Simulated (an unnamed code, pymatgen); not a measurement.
# Simulating diffraction from Zn3InN

Aim: the powder lines of Zn3InN, from the structure by a short script. A made-up structure: cell and coordinates come from a PBEsol relaxation of a made-up starting structure.

Library: pymatgen 2026.9.24; kinematic powder X-ray diffraction, neutral independent atoms without anomalous dispersion, Lorentz-polarisation factor of an unpolarised beam without monochromator.

## Run 1: Cu Kα (mean) X-rays, λ = 1.54184 Å

POSCAR:

```
sample
1.0
    4.2216060400     0.0000000000     0.0000000000
    0.0000000000     4.2216060400     0.0000000000
    0.0000000000     0.0000000000     4.2216060400
In Zn N
1 3 1
Direct
0.00000000 0.00000000 0.00000000
0.00000000 0.50000000 0.50000000
0.50000000 0.00000000 0.50000000
0.50000000 0.50000000 0.00000000
0.50000000 0.50000000 0.50000000
```

run.py:

```python
from pymatgen.analysis.diffraction.xrd import XRDCalculator
from pymatgen.core import Structure

s = Structure.from_file("POSCAR")
print(s.composition.formula, "|", len(s), "sites | density %.3f g/cm^3" % s.density)
calc = XRDCalculator(wavelength="CuKa")
pat = calc.get_pattern(s, two_theta_range=(0, 80))
from math import pi
print("  2theta        Q        d        I  hkl")
for tt, d, i, hkls in zip(pat.x, pat.d_hkls, pat.y, pat.hkls):
    if i >= 2:
        print(f"{tt:8.3f} {2 * pi / d:8.4f} {d:8.4f} {i:8.2f}  " + " ".join("(" + " ".join(map(str, h["hkl"])) + ")x%d" % h["multiplicity"] for h in hkls))
```

```console
$ python run.py
```

```text
Zn3 In1 N1 | 5 sites | density 7.174 g/cm^3
  2theta        Q        d        I  hkl
  21.044   1.4883   4.2216     2.75  (1 0 0)x6
  29.933   2.1048   2.9851     9.21  (1 1 0)x12
  36.878   2.5779   2.4373   100.00  (1 1 1)x8
  42.843   2.9767   2.1108    56.95  (2 0 0)x6
  53.142   3.6457   1.7235     3.24  (2 1 1)x24
  62.197   4.2097   1.4926    35.26  (2 2 0)x12
  74.553   4.9363   1.2729    35.64  (3 1 1)x24
  78.483   5.1558   1.2187    11.54  (2 2 2)x8
```

Time and hardware: 1.5 s on 4 threads of AMD EPYC 9R14 (Zen 4), with other jobs on the host, peak memory 0.17 GiB.

8 lines are printed; the strongest is 111 at 36.88° (d = 2.437 Å).

## Run 2: Cu Kα (mean) X-rays, λ = 1.54184 Å

Changes to run.py:

```diff
@@ -6 +6 @@
-calc = XRDCalculator(wavelength="CuKa")
+calc = XRDCalculator(wavelength="CuKa", debye_waller_factors={"In": 0.54, "Zn": 0.66, "N": 1.13})
```

```console
$ python run.py
```

```text
Zn3 In1 N1 | 5 sites | density 7.174 g/cm^3
  2theta        Q        d        I  hkl
  21.044   1.4883   4.2216     2.90  (1 0 0)x6
  29.933   2.1048   2.9851     9.40  (1 1 0)x12
  36.878   2.5779   2.4373   100.00  (1 1 1)x8
  42.843   2.9767   2.1108    55.76  (2 0 0)x6
  53.142   3.6457   1.7235     3.13  (2 1 1)x24
  62.197   4.2097   1.4926    32.17  (2 2 0)x12
  74.553   4.9363   1.2729    31.12  (3 1 1)x24
  78.483   5.1558   1.2187     9.81  (2 2 2)x8
```

Run time: 1.4 s on 4 threads of AMD EPYC 9R14 (Zen 4) (shared host), peak memory 0.17 GiB.

8 lines are printed; the strongest is 111 at 36.88° (d = 2.437 Å).

## Run 3: Cu Kα (mean) X-rays, λ = 1.54184 Å

Changes to run.py:

```diff
@@ -6 +6 @@
-calc = XRDCalculator(wavelength="CuKa", debye_waller_factors={"In": 0.54, "Zn": 0.66, "N": 1.13})
+calc = XRDCalculator(wavelength="CuKa", debye_waller_factors={"In": 1.08, "Zn": 1.32, "N": 2.26})
```

```console
$ python run.py
```

```text
Zn3 In1 N1 | 5 sites | density 7.174 g/cm^3
  2theta        Q        d        I  hkl
  21.044   1.4883   4.2216     3.05  (1 0 0)x6
  29.933   2.1048   2.9851     9.59  (1 1 0)x12
  36.878   2.5779   2.4373   100.00  (1 1 1)x8
  42.843   2.9767   2.1108    54.60  (2 0 0)x6
  53.142   3.6457   1.7235     3.03  (2 1 1)x24
  62.197   4.2097   1.4926    29.36  (2 2 0)x12
  74.553   4.9363   1.2729    27.17  (3 1 1)x24
  78.483   5.1558   1.2187     8.35  (2 2 2)x8
```

Run time: 1.7 s on 4 threads of AMD EPYC 9R14 (Zen 4) (shared host), peak memory 0.17 GiB.

8 lines are printed; the strongest is 111 at 36.88° (d = 2.437 Å).

## Run 4: Cu Kα (mean) X-rays, λ = 1.54184 Å

Changes to run.py:

```diff
@@ -6 +6 @@
-calc = XRDCalculator(wavelength="CuKa", debye_waller_factors={"In": 1.08, "Zn": 1.32, "N": 2.26})
+calc = XRDCalculator(wavelength="CuKa", debye_waller_factors={"In": 2.16, "Zn": 2.64, "N": 4.52})
```

```console
$ python run.py
```

```text
Zn3 In1 N1 | 5 sites | density 7.174 g/cm^3
  2theta        Q        d        I  hkl
  21.044   1.4883   4.2216     3.38  (1 0 0)x6
  29.933   2.1048   2.9851     9.99  (1 1 0)x12
  36.878   2.5779   2.4373   100.00  (1 1 1)x8
  42.843   2.9767   2.1108    52.36  (2 0 0)x6
  53.142   3.6457   1.7235     2.83  (2 1 1)x24
  62.197   4.2097   1.4926    24.47  (2 2 0)x12
  74.553   4.9363   1.2729    20.71  (3 1 1)x24
  78.483   5.1558   1.2187     6.06  (2 2 2)x8
```

Time and hardware: 1.6 s on 4 threads of AMD EPYC 9R14 (Zen 4) (shared host), peak memory 0.17 GiB.

8 lines are printed; the strongest is 111 at 36.88° (d = 2.437 Å).

**Reading.** The cell of run 1 is cubic, Pm-3m. In the true structure no condition holds for general hkl: the lattice is primitive. The space group sets no further condition on zones or rows. Absences alone leave P23, Pm-3, P432, P-43m and Pm-3m; intensities must choose among them.

[Logs are printed without paths, hosts, clocks, repeated set-up lines and the standing remarks that a program may print on its own settings, such as how far it seeks lower states.]

[A formula made up here can match a known compound.]
